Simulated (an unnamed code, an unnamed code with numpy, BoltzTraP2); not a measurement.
# Strain and the band edges of MgPbSe2 (invented, alpha-NaFeO2 type), part 2 of 2

What does a small strain do to the gap and valleys of MgPbSe2 (invented, alpha-NaFeO2 type)? The cell was relaxed beforehand at this level; its volume lies 6.6 % under that of the starting entry.

unnamed code; DFT LDA, scalar-relativistic, plane waves, PAW.

So far. Step 5 (Strained cell: uniform, -0.5 %): The pressure is 0.98 GPa.

## 8. Strained cell: along z, +0.5 %

A stretch along z gives the potentials and stresses for that axis.

The cell differs from the one that the last finished run ended in (a 7.097 → 7.131 Å, b 7.097 → 7.131 Å, c 7.100 → 7.131 Å).

Contents of input.yaml:

```yaml
crystal:
  lattice:
    - [2.0165921138, 1.1642801647, 6.7403989182]
    - [-2.0165921138, 1.1642801647, 6.7403989182]
    - [0.0, -2.3285598346, 6.7403990046]
  atoms:
    - { symbol: Mg, position: [1.0, 0.0, 0.0] }
    - { symbol: Pb, position: [0.5, 0.5, 0.5] }
    - { symbol: Se, position: [0.2614381799, 0.2614381799, 0.2614381799] }
    - { symbol: Se, position: [0.7385618201, 0.7385618201, 0.7385618201] }
kpoints:
  mp_grid: { grid: [9, 9, 9] }
hamiltonian:
  xc: lda
scf:
  occupations: { method: gaussian, width: 0.01 }
  n_extra_bands: 7
output:
  forces: true
  stress: true
  eigenvalues: true
  eigenstates:
    kpoints:
      - [0.0, 0.5, 0.5]
      - [0.5, 0.0, 0.5]
      - [0.5, 0.5, 0.0]
      - [0.0, 0.0, 0.5]
      - [0.0, 0.5, 0.0]
      - [0.5, 0.0, 0.0]
      - [-0.232559207, 0.5, 0.232559207]
      - [-0.232559207, 0.232559207, 0.5]
      - [0.5, -0.232559207, 0.232559207]
      - [0.5, 0.5, 0.5]
  write_potential: true
  volumetric_format: npy
relax:
  adjacent_minimum: "off"
  f_tol: 0.002
  max_steps: 30
```

On the command line:

```console
$ dft run input.yaml --threads 2 --pin off --max-ram 5120MiB --backend cpu --events-out ev --progress --plain --runs-dir out
```

Numbers of over 12 decimals in the logs are rounded to 6 here.

Output:

```text
[...]
Crystal: 4 atoms, lattice volume = 94.954 Å³
Basis set: ecut = 420 eV, 1865 PW (Γ), FFT grids on a1−a2, a2, −a2+a3
Bands: 35, of which v1, the nominal top of the filled ones, is band 28 counted from 1 (27 counted from 0)
Symmetry: 12 space group operations
[...]
k-points: 85 of 729
[...]
--- Relaxed structure (3 steps of the walk, 3 accepted, 0 SCFs on fresh bases) ---
  F+E_penalty+E_count = -24273.94433739 eV   max|allowed force component| = 6.688e-6 eV/Å
  atoms:
    - { symbol: Mg, position: [1.0, 0.0, 5.551115123125783e-17] }
    - { symbol: Pb, position: [0.5, 0.5, 0.500000] }
    - { symbol: Se, position: [0.261399, 0.261399, 0.261399] }
    - { symbol: Se, position: [0.738601, 0.738601, 0.738601] }
[key lines of the parts left out:]
SCF converged after 3 iterations
Free energy (F): -24273.944337 eV
Fermi energy:    9.595019 eV
P = ⅓ Tr σ = -0.3294 GPa (-3.294 kbar)
```

It took 14 s on 2 threads of Intel Xeon Platinum 8488C (Sapphire Rapids), shared host; peak memory 0.58 GiB; 28 s of CPU time.

From the run's Fermi level; bands 1 to 28 are filled. Levels at the listed points:

```
     k1       k2      k3  band 26 (eV)  band 27 (eV)  band 28 (eV)  band 29 (eV)  band 30 (eV)  band 31 (eV)
      0      0.5     0.5        -3.579        -2.053        -1.996        0.3026         2.027         2.196
    0.5        0     0.5        -3.579        -2.053        -1.996        0.3026         2.027         2.196
    0.5      0.5       0        -3.579        -2.053        -1.996        0.3026         2.027         2.196
      0        0     0.5        -2.969        -2.921         -1.92        0.4267         2.402         3.027
      0      0.5       0        -2.969        -2.921         -1.92        0.4267         2.402         3.027
    0.5        0       0        -2.969        -2.921         -1.92        0.4267         2.402         3.027
-0.2326      0.5  0.2326        -3.192        -2.877        -2.572        0.4189         2.209         3.256
-0.2326   0.2326     0.5        -3.192        -2.877        -2.572        0.4189         2.209         3.256
    0.5  -0.2326  0.2326        -3.192        -2.877        -2.572        0.4189         2.209         3.256
    0.5      0.5     0.5        -1.714        -1.714       -0.2417        0.5487          2.72          2.72
```

## 9. Strained cell: along z, -0.5 %

The opposite sign, so that central differences cancel the even orders.

The cell differs from the one that the last finished run ended in (a 7.131 → 7.068 Å, b 7.131 → 7.068 Å, c 7.131 → 7.068 Å, α 32.9 → 33.2°, β 32.9 → 33.2°, γ 32.9 → 33.2°).

Changes to input.yaml since step 8:

```diff
@@ -2,5 +2,5 @@
   lattice:
-    - [2.0165921138, 1.1642801647, 6.7403989182]
-    - [-2.0165921138, 1.1642801647, 6.7403989182]
-    - [0.0, -2.3285598346, 6.7403990046]
+    - [2.0165921138, 1.1642801647, 6.6733302723]
+    - [-2.0165921138, 1.1642801647, 6.6733302723]
+    - [0.0, -2.3285598346, 6.6733303578]
   atoms:
```

Output:

```text
[...]
Crystal: 4 atoms, lattice volume = 94.009 Å³
Basis set: ecut = 420 eV, 1853 PW (Γ), FFT grids on a1−a2, a2, −a2+a3
Bands: 35, of which v1, the nominal top of the filled ones, is band 28 counted from 1 (27 counted from 0)
Symmetry: 12 space group operations
[...]
k-points: 85 of 729
[...]
--- Relaxed structure (3 steps of the walk, 3 accepted, 0 SCFs on fresh bases) ---
  F+E_penalty+E_count = -24273.94437772 eV   max|allowed force component| = 2.899e-6 eV/Å
  atoms:
    - { symbol: Mg, position: [1.000000, -5.551115123125783e-17, 0.0] }
    - { symbol: Pb, position: [0.500000, 0.500000, 0.500000] }
    - { symbol: Se, position: [0.261487, 0.261487, 0.261487] }
    - { symbol: Se, position: [0.738513, 0.738513, 0.738513] }
[key lines of the parts left out:]
SCF converged after 4 iterations
Free energy (F): -24273.944378 eV
Fermi energy:    9.775181 eV
P = ⅓ Tr σ = 0.3306 GPa (3.306 kbar)
```

Run time: 14 s. Hardware: 2 threads; peak memory 0.57 GiB; 27 s of CPU time.

From the run's Fermi level; bands 1 to 28 are filled. Levels at the listed points:

```
     k1       k2      k3  band 26 (eV)  band 27 (eV)  band 28 (eV)  band 29 (eV)  band 30 (eV)  band 31 (eV)
      0      0.5     0.5        -3.693        -2.078        -2.055        0.3042         1.994         2.195
    0.5        0     0.5        -3.693        -2.078        -2.055        0.3042         1.994         2.195
    0.5      0.5       0        -3.693        -2.078        -2.055        0.3042         1.994         2.195
      0        0     0.5        -3.061        -3.017        -1.938        0.3786         2.457         3.037
      0      0.5       0        -3.061        -3.017        -1.938        0.3786         2.457         3.037
    0.5        0       0        -3.061        -3.017        -1.938        0.3786         2.457         3.037
-0.2326      0.5  0.2326        -3.231        -2.927        -2.588        0.4156         2.246         3.229
-0.2326   0.2326     0.5        -3.231        -2.927        -2.588        0.4156         2.246         3.229
    0.5  -0.2326  0.2326        -3.231        -2.927        -2.588        0.4156         2.246         3.229
    0.5      0.5     0.5        -1.791        -1.791       -0.2409        0.5003         2.663         2.663
```

## 10. Deformation potentials

Levels of different cells share no zero. Differences between bands need none; single edges are taken against a deep semicore band.

This step: DFT LDA, scalar-relativistic, plane waves, PAW (unnamed code with numpy post-processing).

This step gave:

* modulus for uniform scaling (Voigt): 63.4 GPa
* conduction volume potential: 1.952 eV, from the deepest semicore band
* valence volume potential: -1.43 eV, from the deepest semicore band
* longitudinal constants: 99.4, 99.4, 102.8 GPa, along x, y and z of the run's Cartesian frame, ions relaxed
* effective acoustic potentials: 4.05, 2.15 eV, electrons and holes, as the scattering model takes them: the volume part, with a shear part where a uniaxial potential or b and d were obtained; below cubic symmetry the r.m.s. over the strain directions that were run, each counted once
* bulk modulus: 63.2 GPa
* volume deformation potential of the gap: 3.382 eV, dE_gap/dlnV
* pressure coefficient of the gap: -57.7 meV/GPa

Central differences at +-0.005; hydro per unit volume strain; mean over a degenerate set; potential at the nuclei: smooth potential under a Gaussian of 0.2 Å, mean over atoms; neither reference gives absolute potentials. Deformation, by row:

```
strain        band            point  kx (Å⁻¹)  ky (Å⁻¹)  kz (Å⁻¹)  dE/d(strain), from the electrostatic potential at the nuclei (eV)  the same from the deepest semicore band (eV)  lowest branch less the mean (eV)  highest branch less the mean (eV)
 hydro  conduction                F     0.779      0.45    -0.312                                                                  -                                         1.952                                 -                                  -
 hydro  conduction                L         0     0.899    -0.156                                                                  -                                         1.543                                 -                                  -
 hydro  conduction  (0.23,0.5,0.77)     0.417     0.722    -0.468                                                                  -                                         1.671                                 -                                  -
 hydro     valence                T         0         0    -0.468                                                                  -                                         -1.43                                 -                                  -
    xx  conduction                F     0.779      0.45    -0.312                                                                  -                                         5.844                                 -                                  -
    xx  conduction                F         0    -0.899    -0.312                                                                  -                                         1.516                                 -                                  -
    xx  conduction                L         0     0.899    -0.156                                                                  -                                        -2.714                                 -                                  -
    xx  conduction                L     0.779     -0.45    -0.156                                                                  -                                         3.355                                 -                                  -
    xx  conduction  (0.23,0.5,0.77)     0.417     0.722    -0.468                                                                  -                                         3.993                                 -                                  -
    xx  conduction  (0.23,0.5,0.77)     0.833         0    -0.468                                                                  -                                         3.301                                 -                                  -
    xx     valence                T         0         0    -0.468                                                                  -                                        -0.657                                 -                                  -
    zz  conduction                F     0.779      0.45    -0.312                                                                  -                                        -3.038                                 -                                  -
    zz  conduction                L         0     0.899    -0.156                                                                  -                                         1.925                                 -                                  -
    zz  conduction  (0.23,0.5,0.77)     0.417     0.722    -0.468                                                                  -                                        -2.555                                 -                                  -
    zz     valence                T         0         0    -0.468                                                                  -                                        -2.962                                 -                                  -
```

One per cent more volume, by uniform scaling, moves the gap of 0.55 eV by +34 meV.

## 11. Summary of results

| Item | Value |
| --- | --- |
| modulus for uniform scaling (Voigt) | 63.4 GPa |
| conduction volume potential | 1.952 eV, from the deepest semicore band |
| valence volume potential | -1.43 eV, from the deepest semicore band |
| longitudinal constants | 99.4, 99.4, 102.8 GPa, along x, y and z of the run's Cartesian frame, ions relaxed |
| effective acoustic potentials | 4.05, 2.15 eV, electrons and holes, as the scattering model takes them: the volume part, with a shear part where a uniaxial potential or b and d were obtained; below cubic symmetry the r.m.s. over the strain directions that were run, each counted once |
| bulk modulus | 63.2 GPa |
| volume deformation potential of the gap | 3.382 eV, dE_gap/dlnV |
| pressure coefficient of the gap | -57.7 meV/GPa |

The gap changes by 3.38 eV per unit of uniform volume strain, and by -58 meV per GPa of hydrostatic pressure. Uniform shrinking of the cell narrows the gap. Differences between bands need no reference. Shifts of a single edge depend on the reference, and the one used here is not absolute. Spin–orbit coupling is left out, which can shift and split bands of the heavier elements. The structure was built on a prototype and is not known to exist; its stability against other structures was not tested. Below cubic symmetry pressure strains the axes unequally, so the pressure coefficient is built from the potentials along the axes and differs from −a/B.

[Launcher and loader lines and one remark on files are left out of these logs.]

[Logs are printed without paths, hosts, clocks, repeated set-up lines and the standing remarks that a program may print on its own settings, such as how far it seeks lower states.]

[Hosts, paths, dates, database ids (printed as entryN), source tags and the programs' standing remarks are cut or masked in the printed files.]
